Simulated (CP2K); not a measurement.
# NEXAFS of 2-carboxypyridine from linear-response TDDFT

Where do the core excitations of 2-carboxypyridine lie (C K edge), and which settings decide that?

Method: linear-response TDDFT with core-valence separation, all-electron GAPW, in CP2K 2026.2.

### 1. The structure

Bond lengths: O1–C2 1.220 Å, C2–O3 1.348 Å, C2–C4 1.493 Å, C4–C5 1.392 Å, C5–C6 1.392 Å, C6–C7 1.391 Å, C7–C8 1.386 Å, C4–N9 1.359 Å, C8–N9 1.350 Å, O3–H10 0.977 Å, C5–H11 1.085 Å, C6–H12 1.087 Å, C7–H13 1.085 Å, C8–H14 1.087 Å. Angles: O1–C2–O3 120.9°, O1–C2–C4 125.5°, O3–C2–C4 113.6°, C2–O3–H10 104.8°, C2–C4–C5 118.5°, C2–C4–N9 118.2°, C5–C4–N9 123.3°, C4–C5–C6 118.4°, C4–C5–H11 120.9°, C6–C5–H11 120.7°, C5–C6–C7 119.3°, C5–C6–H12 120.3°, C7–C6–H12 120.4°, C6–C7–C8 118.4°.

### 2. Relaxing the start structure

The start structure is a rough guess, built from the bonding pattern.

Input file run.inp:

```
&GLOBAL
  PROJECT mol
  RUN_TYPE GEO_OPT
  PRINT_LEVEL LOW
  PREFERRED_DIAG_LIBRARY SCALAPACK
&END GLOBAL
&MOTION
  &GEO_OPT
    OPTIMIZER BFGS
    MAX_ITER 60
    MAX_FORCE 6.0E-4
    MAX_DR 6.0E-3
    RMS_DR 3.0E-3
  &END GEO_OPT
&END MOTION
&FORCE_EVAL
  &DFT
    BASIS_SET_FILE_NAME BASIS_MOLOPT_UZH
    POTENTIAL_FILE_NAME POTENTIAL_UZH
    CHARGE 0
    &MGRID
      CUTOFF 320
      REL_CUTOFF 40
    &END MGRID
    &SCF
      EPS_SCF 1.0E-6
      MAX_SCF 60
    &END SCF
    &XC
      &XC_FUNCTIONAL PBE
      &END XC_FUNCTIONAL
    &END XC
  &END DFT
  &SUBSYS
    &CELL
      ABC 14 14 14
      PERIODIC XYZ
    &END CELL
    &TOPOLOGY
      &CENTER_COORDINATES
      &END CENTER_COORDINATES
    &END TOPOLOGY
    &COORD
      O     2.750000    0.668000    0.833900
      C     2.090000   -0.042400    0.093300
      O     2.686900   -0.923400   -0.733700
      C     0.600000   -0.044800   -0.005300
      C    -0.121000    0.827100    0.804800
      C    -1.510000    0.822200    0.710400
      C    -2.128300   -0.046400   -0.183000
      C    -1.331100   -0.880500   -0.951100
      N     0.016700   -0.901700   -0.884800
      H     3.643500   -0.814800   -0.565300
      H     0.385900    1.495200    1.494000
      H    -2.104000    1.490200    1.328300
      H    -3.208500   -0.073500   -0.279300
      H    -1.770100   -1.575300   -1.662100
    &END COORD
    &KIND O
      BASIS_SET TZV2P-MOLOPT-PBE-GTH-q6
      POTENTIAL GTH-PBE-q6
    &END KIND
    &KIND C
      BASIS_SET TZV2P-MOLOPT-PBE-GTH-q4
      POTENTIAL GTH-PBE-q4
    &END KIND
    &KIND N
      BASIS_SET TZV2P-MOLOPT-PBE-GTH-q5
      POTENTIAL GTH-PBE-q5
    &END KIND
    &KIND H
      BASIS_SET TZV2P-MOLOPT-PBE-GTH-q1
      POTENTIAL GTH-PBE-q1
    &END KIND
  &END SUBSYS
&END FORCE_EVAL
```

Started as:

```sh
$ OMP_NUM_THREADS=2 cp2k.psmp -i run.inp -o run.out
```

Numbers of over 12 decimals in the logs are rounded to 6 here.

The log of the run:

```text
 [... set-up and first SCF ...]
    19 DIIS/Diag.  0.13E-05    1.9     0.00000079       -79.0923959350 -5.53E-12
  *** SCF run converged in    19 steps ***
  Electronic density on regular grids:        -45.9999999941        0.0000000059
  Core density on regular grids:               45.9999999973       -0.0000000027
  Total charge density on r-space grids:        0.0000000032
  Total charge density g-space grids:           0.0000000032
  Overlap energy of the core charge distribution:               2.93927e-06
[...]
Total charge density on r-space grids:        0.0000000403
  Total charge density g-space grids:           0.0000000403
  Overlap energy of the core charge distribution:               2.59411e-06
  Self energy of the core charge distribution:               -194.952663
  Core Hamiltonian energy:                                     58.368933
  Hartree energy:                                              79.188477
  Exchange-correlation energy:                                -21.698606
  Total energy:                                               -79.093856
 ENERGY| Total FORCE_EVAL ( QS ) energy [hartree]            -79.093856
```

Elapsed: 5.9 min, on 2 threads of Arm Neoverse V1, shared host; peak memory 1.6 GiB; 10 min of CPU time.

The optimisation converged. Bond lengths (Å): O1–C2 1.226, C2–O3 1.363, C2–C4 1.501, C4–C5 1.401, C4–N9 1.347, C5–C6 1.395, C6–C7 1.396, C7–C8 1.401, C8–N9 1.340, O–H 0.980, C–H 1.089 to 1.093.

### 3. C K edge, PBEh(45%), aug-cc-pVDZ

One atom of each bonding pattern is excited: C2 (bonded to C and 2 O), C4 (bonded to 2 C and N), C5 (bonded to 2 C and H), C6 (bonded to 2 C and H), C7 (bonded to 2 C and H) and C8 (bonded to C, N and H).

Input file run.inp:

```
&GLOBAL
  PROJECT mol
  RUN_TYPE ENERGY
  PRINT_LEVEL LOW
  PREFERRED_DIAG_LIBRARY SCALAPACK
&END GLOBAL
&FORCE_EVAL
  &DFT
    BASIS_SET_FILE_NAME EMSL_BASIS_SETS
    POTENTIAL_FILE_NAME POTENTIAL
    AUTO_BASIS RI_XAS MEDIUM
    CHARGE 0
    &MGRID
      CUTOFF 300
      REL_CUTOFF 50
      NGRIDS 5
    &END MGRID
    &QS
      METHOD GAPW
    &END QS
    &POISSON
      PERIODIC NONE
      PSOLVER WAVELET
    &END POISSON
    &SCF
      SCF_GUESS ATOMIC
      EPS_SCF 1.0E-07
      MAX_SCF 60
    &END SCF
    &XC
      &XC_FUNCTIONAL
        &HYB_GGA_XC_PBEH
          _BETA 0.45
        &END HYB_GGA_XC_PBEH
      &END XC_FUNCTIONAL
      &HF
        FRACTION 0.45
        &MEMORY
          MAX_MEMORY 4800
        &END MEMORY
      &END HF
    &END XC
    &XAS_TDP
      &DONOR_STATES
        DEFINE_EXCITED BY_INDEX
        ATOM_LIST 2 4 5 6 7 8
        STATE_TYPES 1s 1s 1s 1s 1s 1s
        N_SEARCH 9
        LOCALIZE
      &END DONOR_STATES
      TAMM_DANCOFF T
      N_EXCITED 30
      GRID C 150 200
      &KERNEL
        RI_REGION 3
        &XC_FUNCTIONAL
          &HYB_GGA_XC_PBEH
            _BETA 0.45
          &END HYB_GGA_XC_PBEH
        &END XC_FUNCTIONAL
        &EXACT_EXCHANGE
          FRACTION 0.45
        &END EXACT_EXCHANGE
      &END KERNEL
    &END XAS_TDP
    &LOCALIZE
    &END LOCALIZE
  &END DFT
  &SUBSYS
    &CELL
      ABC 15 15 15
      PERIODIC NONE
    &END CELL
    &TOPOLOGY
      &CENTER_COORDINATES
      &END CENTER_COORDINATES
    &END TOPOLOGY
    &COORD
      O     2.740809    0.654478    0.871037
      C     2.093809   -0.043647    0.097798
      O     2.670839   -0.912777   -0.780058
      C     0.595981   -0.044341    0.000879
      C    -0.127610    0.837106    0.814565
      C    -1.518898    0.835234    0.719746
      C    -2.126691   -0.043488   -0.178225
      C    -1.312822   -0.887240   -0.944489
      N     0.025293   -0.901264   -0.868027
      H     3.633563   -0.829747   -0.618127
      H     0.409192    1.496526    1.494475
      H    -2.117247    1.506560    1.335276
      H    -3.210071   -0.079621   -0.288292
      H    -1.756148   -1.587779   -1.656559
    &END COORD
    &KIND O
      BASIS_SET aug-cc-pVDZ
      POTENTIAL ALL
    &END KIND
    &KIND C
      BASIS_SET aug-cc-pVDZ
      POTENTIAL ALL
    &END KIND
    &KIND N
      BASIS_SET aug-cc-pVDZ
      POTENTIAL ALL
    &END KIND
    &KIND H
      BASIS_SET aug-cc-pVDZ
      POTENTIAL ALL
    &END KIND
  &END SUBSYS
&END FORCE_EVAL
```

The log of the run:

```text
[banner, memory and clock lines left out]
 [... set-up lines ...]
 [... banner ...]
 TOTAL NUMBERS AND MAXIMUM NUMBERS
  Total number of            - Atomic kinds:                                   4
                             - Atoms:                                         14
                             - Shell sets:                                    97
                             - Shells:                                       106
                             - Primitive Cartesian functions:                188
                             - Cartesian basis functions:                    270
                             - Spherical basis functions:                    252
  Maximum angular momentum of the orbital basis functions:                     2
 SCF PARAMETERS         Density guess:                                    ATOMIC
                        max_scf:                                              60
                        max_scf_history:                                       0
                        max_diis:                                              4
                        eps_scf:                                        1.00E-07
                        eps_scf_history:                                0.00E+00
                        eps_diis:                                       1.00E-01
                        eps_eigval:                                     1.00E-05
                        level_shift [a.u.]:                             0.000000
                        Mixing method:                           DIRECT_P_MIXING
                        No outer SCF
 Extrapolation method: initial_guess
 Number of electrons:                                                         64
 Number of occupied orbitals:                                                 32
 Number of molecular orbitals:                                                32
 Number of orbital functions:                                                252
 Number of independent orbital functions:                                    252
 SCF WAVEFUNCTION OPTIMIZATION
  Step     Update method      Time    Convergence         Total energy    Change
     1 P_Mix/Diag. 0.40E+00   38.3     3.17649565      -439.0714324790 -4.39E+02
     2 P_Mix/Diag. 0.40E+00    6.3     1.98297468      -437.7118230739  1.36E+00
     3 P_Mix/Diag. 0.40E+00    6.3     1.25668043      -437.0892494308  6.23E-01
     4 P_Mix/Diag. 0.40E+00    6.2     0.78713880      -436.7889679971  3.00E-01
     5 P_Mix/Diag. 0.40E+00    6.2     0.48960438      -436.6360489318  1.53E-01
     6 P_Mix/Diag. 0.40E+00    6.2     0.30300569      -436.5544263137  8.16E-02
     7 P_Mix/Diag. 0.40E+00    6.3     0.18663172      -436.5092303271  4.52E-02
     8 P_Mix/Diag. 0.40E+00    6.3     0.11441777      -436.4835290788  2.57E-02
     9 P_Mix/Diag. 0.40E+00    6.3     0.06981640      -436.4686430109  1.49E-02
    10 DIIS/Diag.  0.83E-03    6.4     0.04203363      -436.4599149213  8.73E-03
    11 DIIS/Diag.  0.82E-04    6.4     0.00021108      -436.4471452898  1.28E-02
    12 DIIS/Diag.  0.20E-04    6.4     0.00011007      -436.4471453112 -2.14E-08
    13 DIIS/Diag.  0.11E-04    6.4     0.00005105      -436.4471453123 -1.14E-09
    14 DIIS/Diag.  0.47E-05    6.3     0.00001491      -436.4471453127 -3.21E-10
    15 DIIS/Diag.  0.28E-05    6.3     0.00000457      -436.4471453127 -3.09E-11
    16 DIIS/Diag.  0.12E-05    6.3     0.00000115      -436.4471453127 -1.03E-11
    17 DIIS/Diag.  0.40E-06    6.3     0.00000024      -436.4471453127 -1.53E-12
    18 DIIS/Diag.  0.12E-06    6.3     0.00000017      -436.4471453127 -5.68E-14
    19 DIIS/Diag.  0.58E-07    6.4     0.00000015      -436.4471453127 -2.84E-13
    20 DIIS/Diag.  0.30E-07    6.3     0.00000004      -436.4471453127  7.96E-13
  *** SCF run converged in    20 steps ***
  Electronic density on regular grids:        -47.2723571340       16.7276428660
  Core density on regular grids:               64.0000000000       -0.0000000000
  Hard and soft densities (Lebedev):         -341.4063185596     -324.6786748656
  Total Rho_soft + Rho1_hard - Rho1_soft      -64.0000008279
  Total charge density (r-space):              -0.0000008279
  Total Rho_soft + Rho0_soft (g-space):        -0.0000009261
  Overlap energy of the core charge distribution:               1.02876e-05
  Self energy of the core charge distribution:               -375.348667
  Core Hamiltonian energy:                                    -62.210788
  Hartree energy:                                             133.058756
  Exchange-correlation energy:                                -13.294701
  Hartree-Fock Exchange energy:                               -25.142053
  GAPW| Exc from hard and soft atomic rho1:                   -19.536306
  GAPW| local Eh = 1 center integrals:                        -73.973397
  Total energy:                                              -436.447145
  !===========================================================================!
  !                              XAS TDP                                      !
  !    Starting TDDFPT driven X-rays absorption spectroscopy calculations     !
  !===========================================================================!
  # Create and initialize the XAS_TDP environment
 LOCALIZE| The spread relative to a set of orbitals is computed
[...]
# Diagonalize localized MOs wrt the KS matrix in the subspace of each excited
    atom for better donor state identification.
  # Assign the relevant subset of the    9  lowest energy MOs to excited atoms
                    Associated    Associated        Distance to   MO spread (Ang^2)
  Spin  MO index    atom index     atom kind    MO center (Ang)   -w_i ln(|z_ij|^2)
     1         4             2             C          9.903E-05           2.755E-02
     1         5             4             C          4.654E-05           2.757E-02
     1         6             8             C          6.735E-05           2.757E-02
     1         7             6             C          6.428E-06           2.757E-02
     1         8             7             C          8.105E-06           2.757E-02
     1         9             5             C          2.191E-05           2.757E-02
  # Integrating the xc kernel on the atomic grids ...
      Excited atom, natoms in RI_REGION:
                 2                    8
                 4                   10
                 5                   10
                 6                    9
                 7                    9
                 8                    8
  # Computing the RI 3-center Coulomb integrals ...
  # Computing the RI 3-center Exchange integrals for batch    1(/   3) of 2 atoms of kind: C
  # Start of calculations for donor state of type 1s for atom   6 of kind C
    The following localized MO(s) have been associated with the donor state(s)
    based on the overlap with the components of a minimal STO basis:
                                             Spin   MO index     overlap(sum)
                                                1          7          0.97723
    The next best overlap for spin 1 is 0.00000 for MO with index    1
    Mulliken population analysis retricted to the associated MO(s) yields:
                                                  Spin  MO index     charge
                                                     1         7      0.976
    Calculations done:
    First singlet XAS excitation energy (eV):                281.171676
  # Start of calculations for donor state of type 1s for atom   8 of kind C
    The following localized MO(s) have been associated with the donor state(s)
    based on the overlap with the components of a minimal STO basis:
                                             Spin   MO index     overlap(sum)
                                                1          6          0.98587
    The next best overlap for spin 1 is 0.00000 for MO with index    1
    Mulliken population analysis retricted to the associated MO(s) yields:
                                                  Spin  MO index     charge
                                                     1         6      0.985
    Calculations done:
    First singlet XAS excitation energy (eV):                281.742410
  # Computing the RI 3-center Exchange integrals for batch    2(/   3) of 2 atoms of kind: C
  # Start of calculations for donor state of type 1s for atom   5 of kind C
    The following localized MO(s) have been associated with the donor state(s)
    based on the overlap with the components of a minimal STO basis:
                                             Spin   MO index     overlap(sum)
                                                1          9          0.97774
    The next best overlap for spin 1 is 0.00000 for MO with index    1
    Mulliken population analysis retricted to the associated MO(s) yields:
                                                  Spin  MO index     charge
                                                     1         9      0.976
    Calculations done:
    First singlet XAS excitation energy (eV):                281.037944
  # Start of calculations for donor state of type 1s for atom   7 of kind C
    The following localized MO(s) have been associated with the donor state(s)
    based on the overlap with the components of a minimal STO basis:
                                             Spin   MO index     overlap(sum)
                                                1          8          0.97972
    The next best overlap for spin 1 is 0.00000 for MO with index    1
    Mulliken population analysis retricted to the associated MO(s) yields:
                                                  Spin  MO index     charge
                                                     1         8      0.978
    Calculations done:
    First singlet XAS excitation energy (eV):                281.070685
  # Computing the RI 3-center Exchange integrals for batch    3(/   3) of 2 atoms of kind: C
  # Start of calculations for donor state of type 1s for atom   2 of kind C
    The following localized MO(s) have been associated with the donor state(s)
    based on the overlap with the components of a minimal STO basis:
                                             Spin   MO index     overlap(sum)
                                                1          4          0.99499
    The next best overlap for spin 1 is 0.00000 for MO with index    1
    Mulliken population analysis retricted to the associated MO(s) yields:
                                                  Spin  MO index     charge
                                                     1         4      0.995
    Calculations done:
    First singlet XAS excitation energy (eV):                283.218761
  # Start of calculations for donor state of type 1s for atom   4 of kind C
    The following localized MO(s) have been associated with the donor state(s)
    based on the overlap with the components of a minimal STO basis:
                                             Spin   MO index     overlap(sum)
                                                1          5          0.97998
    The next best overlap for spin 1 is 0.00000 for MO with index    1
    Mulliken population analysis retricted to the associated MO(s) yields:
                                                  Spin  MO index     charge
                                                     1         5      0.979
    Calculations done:
    First singlet XAS excitation energy (eV):                281.672758
  !===========================================================================!
  !     End of TDDFPT driven X-rays absorption spectroscopy calculations      !
  !===========================================================================!
 ENERGY| Total FORCE_EVAL ( QS ) energy [hartree]           -436.447145
```

It took 3.2 min on 2 threads; peak memory 3.7 GiB; 5.9 min of CPU time.

[end of part 1 of 3]

[Banner, clock and machine lines of the logs are left out without a mark of their own.]

[Logs are printed without paths, hosts, clocks, repeated set-up lines and the standing remarks that a program may print on its own settings, such as how far it seeks lower states.]

[Hosts, paths, dates, database ids (printed as entryN), source tags and the programs' standing remarks are cut or masked in the printed files.]
